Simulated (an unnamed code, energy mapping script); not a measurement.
# MnBr2 monolayer: J from the energies of magnetic orders, part 2 of 3

How strongly do the moments of MnBr2 monolayer couple under PBEsol+U (1.32 eV)? The plan is to run several orders and fit a Heisenberg model.

PBEsol with U = 1.32 eV on Mn d, ortho-atomic projectors; plane waves, U on orthogonalised atomic orbitals unless named otherwise, collinear spin, no spin–orbit coupling.

So far. Step 4 (Parallel start in cell A (6 atoms)): The run ends ferromagnetic.

## (5) Order 2: compensated +−, cell A of 6 atoms

This order reverses 4 of the 6 neighbours at 3.82 Å, 4 of the 6 neighbours at 6.62 Å and 0 of the 6 neighbours at 7.64 Å, counted for an average magnetic atom.

Contents of input.yaml:

```yaml
crystal:
  lattice:
    - [3.819999975, 0.0, 0.0]
    - [-3.819999976, 6.616434042, 0.0]
    - [0.0, 0.0, 18.095]
  atoms:
    - { symbol: Mn, position: [0.0, 0.0, 0.5], spin: 4.5 }
    - { symbol: Mn, position: [0.0, 0.5, 0.5], spin: -4.5 }
    - { symbol: Br, position: [0.666666667, 0.166666666, 0.585521] }
    - { symbol: Br, position: [0.666666667, 0.666666667, 0.585521] }
    - { symbol: Br, position: [0.333333333, 0.333333334, 0.414479] }
    - { symbol: Br, position: [0.333333333, 0.833333333, 0.414479] }
magnetization:
  spin_polarized: true
kpoints:
  mp_grid: { grid: [8, 4, 1] }
hamiltonian:
  xc: pbesol
  hubbard:
    sites:
      - { species: Mn, l: d, u_eff: 1.32 }
      - { site: 0, l: d, u_eff: 1.32, starting_ns: [{ spin: up, occupation_matrix: mn1_major }, { spin: down, occupation_matrix: mn1_minor }] }
      - { site: 1, l: d, u_eff: 1.32, starting_ns: [{ spin: up, occupation_matrix: mn1_minor }, { spin: down, occupation_matrix: mn1_major }] }
    projectors: ortho-atomic
    occupation_matrices:
      mn1_major:
        matrix:
          - [0.998, 0.0, 0.0, 0.0, 0.0]
          - [0.0, 0.997, 0.0, 0.0, 0.001]
          - [0.0, 0.0, 0.997, 0.001, 0.0]
          - [0.0, 0.0, 0.001, 0.997, 0.0]
          - [0.0, 0.001, 0.0, 0.0, 0.997]
      mn1_minor:
        matrix:
          - [0.028, 0.0, 0.0, 0.0, 0.0]
          - [0.0, 0.1, 0.0, 0.0, -0.051]
          - [0.0, 0.0, 0.1, -0.051, 0.0]
          - [0.0, 0.0, -0.051, 0.067, 0.0]
          - [0.0, -0.051, 0.0, 0.0, 0.067]
scf:
  occupations: { method: fermi_dirac, width: 0.05 }
output:
  eigenvalues: true
  write_density: true
  write_potential: true
  elf: true
  volumetric_format: npy
```

Command:

```bash
> dft run input.yaml --threads 4 --pin off --max-ram 8192MiB --backend cpu --events-out ev --progress --plain --runs-dir out
```

Numbers of over 12 decimals in the logs are rounded to 6 here.

The program printed:

```text
[...]
Crystal: 6 atoms, lattice volume = 457.347 Å³
Basis set: ecut = 420 eV, 8903 PW (Γ)
Bands: 41, of which v1, the nominal top of the filled ones, is band 29 counted from 1 (28 counted from 0)
Symmetry: 4 space group operations
[...]
k-points: 13 of 32
[...]
Starting moments: Σ|m| = 9 μB on 2 of 6 sites
Starting magnetic order: antiferromagnet; a translation exchanges its spin sublattices: spin-degenerate at every k-point
[...]
SCF iter  12: F=-18687.045646 eV  HF=-18687.045646 eV  |F-HF|=2.01e-9  |Δ(HF+E_count)|=   8.95e-8  Δρ=4.82e-7 (↑4.82e-7 ↓4.82e-7)  dr2=3.04e-9  dr2_m=4.52e-10  M=0.000 μB ∫|m|=9.643 μB  ethr=4.75e-11  ⟨swp⟩=1.0  Hψ=1451  notcnv=0
SCF 1 converged in 12 iterations: F = -18687.045646 eV  dr2 = 3.04e-9
[...]
SCF converged after 12 iterations
[...]
Magnetization: 0.0000 μB (29.0000 up, 29.0000 down)
Absolute magnetization: 9.6423 μB (∫|ρ↑−ρ↓|, with the PAW one-centre terms)
[...]
Per-site moments (μB) at R_I (Å): [(4.450928, 1.111372), (-4.450928, 1.111372), (0.027666, 1.111372), (-0.027666, 1.111372), (-0.027666, 1.111372), (0.027666, 1.111372)]
Free energy (F): -18687.045646 eV
[...]
Internal energy: -18687.045646 eV  (E = F + TS)
E sigma→0 (E₀):  -18687.045646 eV
Fermi energy:    -1.328920 eV
[...]
--- Specified on-site occupations, and those of the state reported ---
  electrons in the specified blocks: 10.6960 specified, 10.7028 found
[...]
--- Band table (eV; the first three rows and the last of 26) ---
  k-point 0 ↑: bands = [... 25 lower, -3.5451, -3.5439, -2.6343, -2.5858, -0.1058, 0.3144, 0.4222, 0.8881, ... 8 higher]
  k-point 1 ↑: bands = [... 25 lower, -3.9367, -3.6613, -2.8647, -2.5972, -0.1086, 0.4150, 0.4351, 0.8340, ... 8 higher]
  k-point 2 ↑: bands = [... 25 lower, -4.0405, -3.8248, -3.1334, -2.5645, -0.1112, 0.4061, 0.4929, 0.7109, ... 8 higher]
  k-point 12 ↓: bands = [... 25 lower, -4.3734, -4.1868, -3.1096, -2.7692, 0.2321, 0.3156, 0.5467, 0.8306, ... 8 higher]
Occupation matrices written to <dir>
```

Elapsed: 9.6 s, on 4 threads of Arm Neoverse V1, shared host; peak memory 1.2 GiB; 35 s of CPU time.

Spin moment in the sphere by atom:

| atom | spin moment in the sphere (μB) |
| --- | --- |
| Mn1 | 4.45 |
| Mn2 | -4.45 |
| Br3 | 0.03 |
| Br4 | -0.03 |
| Br5 | -0.03 |
| Br6 | 0.03 |

The run ends antiferromagnetic, 7.19 meV a magnetic atom below the parallel order of its cell.

Spin density in the cb plane at fractional x = 0.000, with atoms of Mn within 0.2 Å of it.

Ten even steps from '0' (-6.5 e/Å³) to '9' (6.7 e/Å³), each cell a mean:
```
44444444444444444445578654444444444444444444
44444444444444444444555544444444444444444444
44444444444444444444444444444444444444444444
44444444444444444444444444444444444444444444
44444444444444444444444444444444444444444444
44444444444444444444444444444444444444444444
44444444444444444444444444444444444444444444
44444444444444444444433444444444444444444444
44444444444444444444410344444444444444444444
44444444444444444444421344444444444444444444
44444444444444444444444444444444444444444444
44444444444444444444444444444444444444444444
44444444444444444444444444444444444444444444
44444444444444444444444444444444444444444444
44444444444444444444444444444444444444444444
44444444444444444444455544444444444444444444
44444444444444444444556554444444444444444444
44444444444444444445589654444444444444444444
```
Columns run along c (18.1 Å), rows up along b (7.6 Å). Atoms in or near the plane, at fractional coordinates: Mn at (0.50, 0.00), Mn at (0.50, 0.50).

ELF in the cb plane at fractional x = 0.000, with atoms of Mn within 0.2 Å of it. It is the smooth field of the valence electrons, not physical close to the nuclei.

Values, 10 rows by 16 columns, each cell a mean:
```
0.00 0.00 0.00 0.00 0.00 0.02 0.12 0.33 0.42 0.13 0.03 0.00 0.00 0.00 0.00 0.00
0.00 0.00 0.00 0.00 0.01 0.24 0.61 0.31 0.23 0.61 0.33 0.03 0.00 0.00 0.00 0.00
0.00 0.00 0.00 0.00 0.03 0.40 0.77 0.45 0.34 0.77 0.50 0.05 0.00 0.00 0.00 0.00
0.00 0.00 0.00 0.00 0.01 0.17 0.47 0.25 0.21 0.47 0.23 0.02 0.00 0.00 0.00 0.00
0.00 0.00 0.00 0.00 0.00 0.01 0.08 0.40 0.51 0.09 0.02 0.00 0.00 0.00 0.00 0.00
0.00 0.00 0.00 0.00 0.00 0.02 0.12 0.33 0.42 0.13 0.04 0.00 0.00 0.00 0.00 0.00
0.00 0.00 0.00 0.00 0.01 0.24 0.60 0.31 0.23 0.60 0.32 0.03 0.00 0.00 0.00 0.00
0.00 0.00 0.00 0.00 0.03 0.40 0.77 0.45 0.34 0.77 0.50 0.05 0.00 0.00 0.00 0.00
0.00 0.00 0.00 0.00 0.01 0.17 0.47 0.25 0.21 0.48 0.23 0.02 0.00 0.00 0.00 0.00
0.00 0.00 0.00 0.00 0.00 0.01 0.07 0.40 0.51 0.09 0.02 0.00 0.00 0.00 0.00 0.00
```
Columns run along c (18.1 Å), rows up along b (7.6 Å). Atoms in or near the plane, at fractional coordinates: Mn at (0.50, 0.00), Mn at (0.50, 0.50).

## (6) Run 3 (parallel; cell B, 9 atoms)

The parallel order again, as the reference for this cell.

Contents of input.yaml:

```yaml
crystal:
  lattice:
    - [-1.0e-09, 6.616434042, 0.0]
    - [-5.729999964, 9.924651063, 0.0]
    - [0.0, 0.0, 18.095]
  atoms:
    - { symbol: Mn, position: [0.0, 0.0, 0.5], spin: 4.5 }
    - { symbol: Mn, position: [0.0, 0.333333333, 0.5], spin: 4.5 }
    - { symbol: Mn, position: [0.0, 0.666666667, 0.5], spin: 4.5 }
    - { symbol: Br, position: [0.666666667, 0.666666666, 0.585521] }
    - { symbol: Br, position: [0.666666667, 0.0, 0.585521] }
    - { symbol: Br, position: [0.666666667, 0.333333333, 0.585521] }
    - { symbol: Br, position: [0.333333333, 0.0, 0.414479] }
    - { symbol: Br, position: [0.333333333, 0.333333334, 0.414479] }
    - { symbol: Br, position: [0.333333333, 0.666666667, 0.414479] }
magnetization:
  spin_polarized: true
kpoints:
  mp_grid: { grid: [7, 7, 1] }
hamiltonian:
  xc: pbesol
  hubbard:
    sites:
      - { species: Mn, l: d, u_eff: 1.32 }
      - { site: 0, l: d, u_eff: 1.32, starting_ns: [{ spin: up, occupation_matrix: mn1_major }, { spin: down, occupation_matrix: mn1_minor }] }
      - { site: 1, l: d, u_eff: 1.32, starting_ns: [{ spin: up, occupation_matrix: mn1_major }, { spin: down, occupation_matrix: mn1_minor }] }
      - { site: 2, l: d, u_eff: 1.32, starting_ns: [{ spin: up, occupation_matrix: mn1_major }, { spin: down, occupation_matrix: mn1_minor }] }
    projectors: ortho-atomic
    occupation_matrices:
      mn1_major:
        matrix:
          - [0.998, 0.0, 0.0, 0.0, 0.0]
          - [0.0, 0.997, 0.0, 0.0, 0.001]
          - [0.0, 0.0, 0.997, 0.001, 0.0]
          - [0.0, 0.0, 0.001, 0.997, 0.0]
          - [0.0, 0.001, 0.0, 0.0, 0.997]
      mn1_minor:
        matrix:
          - [0.028, 0.0, 0.0, 0.0, 0.0]
          - [0.0, 0.1, 0.0, 0.0, -0.051]
          - [0.0, 0.0, 0.1, -0.051, 0.0]
          - [0.0, 0.0, -0.051, 0.067, 0.0]
          - [0.0, -0.051, 0.0, 0.0, 0.067]
scf:
  occupations: { method: fermi_dirac, width: 0.05 }
output:
  eigenvalues: true
```

The program printed:

```text
[...]
Crystal: 9 atoms, lattice volume = 686.021 Å³
Basis set: ecut = 420 eV, 13333 PW (Γ)
Bands: 61, of which v1, the nominal top of the filled ones, is band 44 counted from 1 (43 counted from 0)
Symmetry: 36 space group operations
[...]
k-points: 8 of 49
[...]
Starting moments: Σ|m| = 13.5 μB on 3 of 9 sites
[...]
k-point 1 ↑: bands = [... 40 lower, -4.4899, -4.4113, -4.1760, -3.7571, -3.6431, -3.1020, -3.0475, -2.8669, ... 13 higher]
  k-point 2 ↑: bands = [... 40 lower, -4.5049, -4.2204, -4.0868, -3.9982, -3.8020, -3.1368, -2.9574, -2.8846, ... 13 higher]
  k-point 7 ↓: bands = [... 40 lower, 0.5021, 0.5021, 0.5467, 0.6021, 0.6021, 0.7878, 0.9120, 0.9232, ... 13 higher]
Occupation matrices written to <dir>
[key lines of the parts left out:]
SCF converged after 12 iterations
Magnetization: 15.0000 μB (51.0000 up, 36.0000 down)
Free energy (F): -28030.547063 eV
Fermi energy:    -1.378513 eV
```

Wall time 17 s (4 threads); peak memory 1.8 GiB.

The run ends ferromagnetic. For each magnetic atom its energy differs from the parallel run of the first cell by -0.05 meV, an error that one common reference would have brought in.

## (7) Uncompensated ++− start in cell B (9 atoms)

This order reverses 4 of the 6 neighbours at 3.82 Å, 0 of the 6 neighbours at 6.62 Å and 4 of the 6 neighbours at 7.64 Å, counted for an average magnetic atom.

input.yaml, as its differences from that of step 6:

```diff
@@ -8,3 +8,3 @@
     - { symbol: Mn, position: [0.0, 0.333333333, 0.5], spin: 4.5 }
-    - { symbol: Mn, position: [0.0, 0.666666667, 0.5], spin: 4.5 }
+    - { symbol: Mn, position: [0.0, 0.666666667, 0.5], spin: -4.5 }
     - { symbol: Br, position: [0.666666667, 0.666666666, 0.585521] }
@@ -26,3 +26,3 @@
       - { site: 1, l: d, u_eff: 1.32, starting_ns: [{ spin: up, occupation_matrix: mn1_major }, { spin: down, occupation_matrix: mn1_minor }] }
-      - { site: 2, l: d, u_eff: 1.32, starting_ns: [{ spin: up, occupation_matrix: mn1_major }, { spin: down, occupation_matrix: mn1_minor }] }
+      - { site: 2, l: d, u_eff: 1.32, starting_ns: [{ spin: up, occupation_matrix: mn1_minor }, { spin: down, occupation_matrix: mn1_major }] }
     projectors: ortho-atomic
```

The program printed:

```text
[...]
Crystal: 9 atoms, lattice volume = 686.021 Å³
Basis set: ecut = 420 eV, 13333 PW (Γ)
Bands: 61, of which v1, the nominal top of the filled ones, is band 44 counted from 1 (43 counted from 0)
Symmetry: 12 space group operations
[...]
k-points: 8 of 49
[...]
Starting moments: Σ|m| = 13.5 μB on 3 of 9 sites
[...]
k-point 1 ↑: bands = [... 40 lower, -3.7602, -3.6155, -2.9899, -2.9529, -2.7311, -2.6218, 0.2489, 0.3546, ... 13 higher]
  k-point 2 ↑: bands = [... 40 lower, -4.0385, -3.7919, -3.0089, -2.9321, -2.8103, -2.6865, 0.2748, 0.3242, ... 13 higher]
  k-point 7 ↓: bands = [... 40 lower, -2.8098, -0.0230, 0.0687, 0.0974, 0.4949, 0.5527, 0.5563, 0.8261, ... 13 higher]
Occupation matrices written to <dir>
[key lines of the parts left out:]
SCF converged after 13 iterations
Magnetization: 5.0000 μB (46.0000 up, 41.0000 down)
Free energy (F): -28030.572162 eV
Fermi energy:    -1.315785 eV
```

It took 20 s on 4 threads; peak memory 1.8 GiB.

The run ends ferrimagnetic, 8.37 meV a magnetic atom below the parallel order of its cell.

## (8) Run 5 (parallel; cell C, 9 atoms)

A new cell needs its own zero of energy.

This run holds the same structure in another cell (a 6.616 → 3.820 Å, γ 30.0 → 120.0°).

Contents of input.yaml:

```yaml
crystal:
  lattice:
    - [3.819999975, 0.0, 0.0]
    - [-5.729999964, 9.924651063, 0.0]
    - [0.0, 0.0, 18.095]
  atoms:
    - { symbol: Mn, position: [0.0, 0.0, 0.5], spin: 4.5 }
    - { symbol: Mn, position: [0.0, 0.333333333, 0.5], spin: 4.5 }
    - { symbol: Mn, position: [0.0, 0.666666667, 0.5], spin: 4.5 }
    - { symbol: Br, position: [0.666666667, 0.111111111, 0.585521] }
    - { symbol: Br, position: [0.666666667, 0.444444444, 0.585521] }
    - { symbol: Br, position: [0.666666667, 0.777777778, 0.585521] }
    - { symbol: Br, position: [0.333333333, 0.222222222, 0.414479] }
    - { symbol: Br, position: [0.333333333, 0.555555556, 0.414479] }
    - { symbol: Br, position: [0.333333333, 0.888888889, 0.414479] }
magnetization:
  spin_polarized: true
kpoints:
  mp_grid: { grid: [9, 3, 1] }
hamiltonian:
  xc: pbesol
  hubbard:
    sites:
      - { species: Mn, l: d, u_eff: 1.32 }
      - { site: 0, l: d, u_eff: 1.32, starting_ns: [{ spin: up, occupation_matrix: mn1_major }, { spin: down, occupation_matrix: mn1_minor }] }
      - { site: 1, l: d, u_eff: 1.32, starting_ns: [{ spin: up, occupation_matrix: mn1_major }, { spin: down, occupation_matrix: mn1_minor }] }
      - { site: 2, l: d, u_eff: 1.32, starting_ns: [{ spin: up, occupation_matrix: mn1_major }, { spin: down, occupation_matrix: mn1_minor }] }
    projectors: ortho-atomic
    occupation_matrices:
      mn1_major:
        matrix:
          - [0.998, 0.0, 0.0, 0.0, 0.0]
          - [0.0, 0.997, 0.0, 0.0, 0.001]
          - [0.0, 0.0, 0.997, 0.001, 0.0]
          - [0.0, 0.0, 0.001, 0.997, 0.0]
          - [0.0, 0.001, 0.0, 0.0, 0.997]
      mn1_minor:
        matrix:
          - [0.028, 0.0, 0.0, 0.0, 0.0]
          - [0.0, 0.1, 0.0, 0.0, -0.051]
          - [0.0, 0.0, 0.1, -0.051, 0.0]
          - [0.0, 0.0, -0.051, 0.067, 0.0]
          - [0.0, -0.051, 0.0, 0.0, 0.067]
scf:
  occupations: { method: fermi_dirac, width: 0.05 }
output:
  eigenvalues: true
```

The program printed:

```text
[...]
Crystal: 9 atoms, lattice volume = 686.021 Å³
Basis set: ecut = 420 eV, 13367 PW (Γ)
Bands: 61, of which v1, the nominal top of the filled ones, is band 44 counted from 1 (43 counted from 0)
Symmetry: 12 space group operations
[...]
k-points: 10 of 27
[...]
Starting moments: Σ|m| = 13.5 μB on 3 of 9 sites
[...]
k-point 1 ↑: bands = [... 40 lower, -4.1380, -4.1371, -3.8627, -3.8490, -3.6633, -3.1810, -2.7993, -2.7859, ... 13 higher]
  k-point 2 ↑: bands = [... 40 lower, -4.3038, -4.1380, -4.0188, -3.8490, -3.6633, -3.0283, -2.9191, -2.7993, ... 13 higher]
  k-point 9 ↓: bands = [... 40 lower, 0.5355, 0.5355, 0.5646, 0.5994, 0.5994, 0.8155, 0.9622, 0.9622, ... 13 higher]
Occupation matrices written to <dir>
[key lines of the parts left out:]
SCF converged after 13 iterations
Magnetization: 15.0000 μB (51.0000 up, 36.0000 down)
Free energy (F): -28030.546995 eV
Fermi energy:    -1.377000 eV
```

Elapsed: 27 s, on 4 threads; peak memory 1.8 GiB.

The run ends ferromagnetic. For each magnetic atom its energy differs from the parallel run of the first cell by -0.03 meV, an error that one common reference would have brought in.

## (9) Run 6 (uncompensated ++−; cell C, 9 atoms)

This order reverses 2.67 of the 6 neighbours at 3.82 Å, 4 of the 6 neighbours at 6.62 Å and 2.67 of the 6 neighbours at 7.64 Å, counted for an average magnetic atom.

input.yaml, as its differences from that of step 8:

```diff
@@ -8,3 +8,3 @@
     - { symbol: Mn, position: [0.0, 0.333333333, 0.5], spin: 4.5 }
-    - { symbol: Mn, position: [0.0, 0.666666667, 0.5], spin: 4.5 }
+    - { symbol: Mn, position: [0.0, 0.666666667, 0.5], spin: -4.5 }
     - { symbol: Br, position: [0.666666667, 0.111111111, 0.585521] }
@@ -26,3 +26,3 @@
       - { site: 1, l: d, u_eff: 1.32, starting_ns: [{ spin: up, occupation_matrix: mn1_major }, { spin: down, occupation_matrix: mn1_minor }] }
-      - { site: 2, l: d, u_eff: 1.32, starting_ns: [{ spin: up, occupation_matrix: mn1_major }, { spin: down, occupation_matrix: mn1_minor }] }
+      - { site: 2, l: d, u_eff: 1.32, starting_ns: [{ spin: up, occupation_matrix: mn1_minor }, { spin: down, occupation_matrix: mn1_major }] }
     projectors: ortho-atomic
```

The program printed:

```text
[...]
Crystal: 9 atoms, lattice volume = 686.021 Å³
Basis set: ecut = 420 eV, 13367 PW (Γ)
Bands: 61, of which v1, the nominal top of the filled ones, is band 44 counted from 1 (43 counted from 0)
Symmetry: 4 space group operations
[...]
k-points: 10 of 27
[...]
Starting moments: Σ|m| = 13.5 μB on 3 of 9 sites
[...]
k-point 1 ↑: bands = [... 40 lower, -3.8520, -3.6291, -3.0228, -2.7848, -2.6191, -2.5281, -0.1118, 0.4115, ... 13 higher]
  k-point 2 ↑: bands = [... 40 lower, -3.8703, -3.6437, -2.9513, -2.8220, -2.7954, -2.6084, 0.0407, 0.3748, ... 13 higher]
  k-point 9 ↓: bands = [... 40 lower, -2.8314, 0.0019, 0.0349, 0.4075, 0.4555, 0.5672, 0.5767, 0.8565, ... 13 higher]
Occupation matrices written to <dir>
[key lines of the parts left out:]
SCF converged after 13 iterations
Magnetization: 5.0000 μB (46.0000 up, 41.0000 down)
Free energy (F): -28030.565642 eV
Fermi energy:    -1.358707 eV
```

The job ended after 29 s (4 threads; peak memory 1.8 GiB; 1.9 min of CPU time).

The run ends ferrimagnetic, 6.22 meV a magnetic atom below the parallel order of its cell.

## (10) Parallel start in cell D (12 atoms)

A new cell needs its own zero of energy.

Contents of input.yaml:

```yaml
crystal:
  lattice:
    - [3.819999975, 0.0, 0.0]
    - [-7.639999952, 13.232868084, 0.0]
    - [0.0, 0.0, 18.095]
  atoms:
    - { symbol: Mn, position: [0.0, 0.0, 0.5], spin: 4.5 }
    - { symbol: Mn, position: [0.0, 0.25, 0.5], spin: 4.5 }
    - { symbol: Mn, position: [0.0, 0.5, 0.5], spin: 4.5 }
    - { symbol: Mn, position: [0.0, 0.75, 0.5], spin: 4.5 }
    - { symbol: Br, position: [0.666666667, 0.083333333, 0.585521] }
    - { symbol: Br, position: [0.666666667, 0.333333333, 0.585521] }
    - { symbol: Br, position: [0.666666667, 0.583333333, 0.585521] }
    - { symbol: Br, position: [0.666666667, 0.833333333, 0.585521] }
    - { symbol: Br, position: [0.333333333, 0.166666667, 0.414479] }
    - { symbol: Br, position: [0.333333333, 0.416666667, 0.414479] }
    - { symbol: Br, position: [0.333333333, 0.666666667, 0.414479] }
    - { symbol: Br, position: [0.333333333, 0.916666667, 0.414479] }
magnetization:
  spin_polarized: true
kpoints:
  mp_grid: { grid: [8, 2, 1] }
hamiltonian:
  xc: pbesol
  hubbard:
    sites:
      - { species: Mn, l: d, u_eff: 1.32 }
      - { site: 0, l: d, u_eff: 1.32, starting_ns: [{ spin: up, occupation_matrix: mn1_major }, { spin: down, occupation_matrix: mn1_minor }] }
      - { site: 1, l: d, u_eff: 1.32, starting_ns: [{ spin: up, occupation_matrix: mn1_major }, { spin: down, occupation_matrix: mn1_minor }] }
      - { site: 2, l: d, u_eff: 1.32, starting_ns: [{ spin: up, occupation_matrix: mn1_major }, { spin: down, occupation_matrix: mn1_minor }] }
      - { site: 3, l: d, u_eff: 1.32, starting_ns: [{ spin: up, occupation_matrix: mn1_major }, { spin: down, occupation_matrix: mn1_minor }] }
    projectors: ortho-atomic
    occupation_matrices:
      mn1_major:
        matrix:
          - [0.998, 0.0, 0.0, 0.0, 0.0]
          - [0.0, 0.997, 0.0, 0.0, 0.001]
          - [0.0, 0.0, 0.997, 0.001, 0.0]
          - [0.0, 0.0, 0.001, 0.997, 0.0]
          - [0.0, 0.001, 0.0, 0.0, 0.997]
      mn1_minor:
        matrix:
          - [0.028, 0.0, 0.0, 0.0, 0.0]
          - [0.0, 0.1, 0.0, 0.0, -0.051]
          - [0.0, 0.0, 0.1, -0.051, 0.0]
          - [0.0, 0.0, -0.051, 0.067, 0.0]
          - [0.0, -0.051, 0.0, 0.0, 0.067]
scf:
  occupations: { method: fermi_dirac, width: 0.05 }
output:
  eigenvalues: true
```

The program printed:

```text
[...]
Crystal: 12 atoms, lattice volume = 914.694 Å³
Basis set: ecut = 420 eV, 17889 PW (Γ)
Bands: 81, of which v1, the nominal top of the filled ones, is band 58 counted from 1 (57 counted from 0)
Symmetry: 16 space group operations
[...]
k-points: 8 of 16
[...]
Starting moments: Σ|m| = 18 μB on 4 of 12 sites
[...]
k-point 1 ↑: bands = [... 54 lower, -4.1209, -4.1209, -3.8934, -3.8934, -3.6785, -3.6785, -2.8936, -2.8936, ... 19 higher]
  k-point 2 ↑: bands = [... 54 lower, -4.1282, -4.1209, -4.0927, -3.9132, -3.8934, -3.6785, -3.0126, -3.0003, ... 19 higher]
  k-point 7 ↓: bands = [... 54 lower, 0.5117, 0.5117, 0.5918, 0.5918, 0.5918, 0.5918, 0.9284, 0.9284, ... 19 higher]
Occupation matrices written to <dir>
[key lines of the parts left out:]
SCF converged after 14 iterations
Magnetization: 20.0000 μB (68.0000 up, 48.0000 down)
Free energy (F): -37374.062541 eV
Fermi energy:    -1.376765 eV
```

The job ended after 33 s (4 threads; peak memory 2.5 GiB; 2.1 min of CPU time).

The run ends ferromagnetic. For each magnetic atom its energy differs from the parallel run of the first cell by 0.00 meV, an error that one common reference would have brought in.

(Continued in part 3 of 3.)

[Logs and program files are shortened in this print: banners, set-up blocks, solver, clock and traceback lines can be left out without a mark of their own.]

[Logs are printed without paths, hosts, clocks, repeated set-up lines and the standing remarks that a program may print on its own settings, such as how far it seeks lower states.]

[Hosts, paths, dates, database ids (printed as entryN), source tags and the programs' standing remarks are cut or masked in the printed files.]

[Where a cell is said to come from a database of computed structures, the database is the Materials Project.]
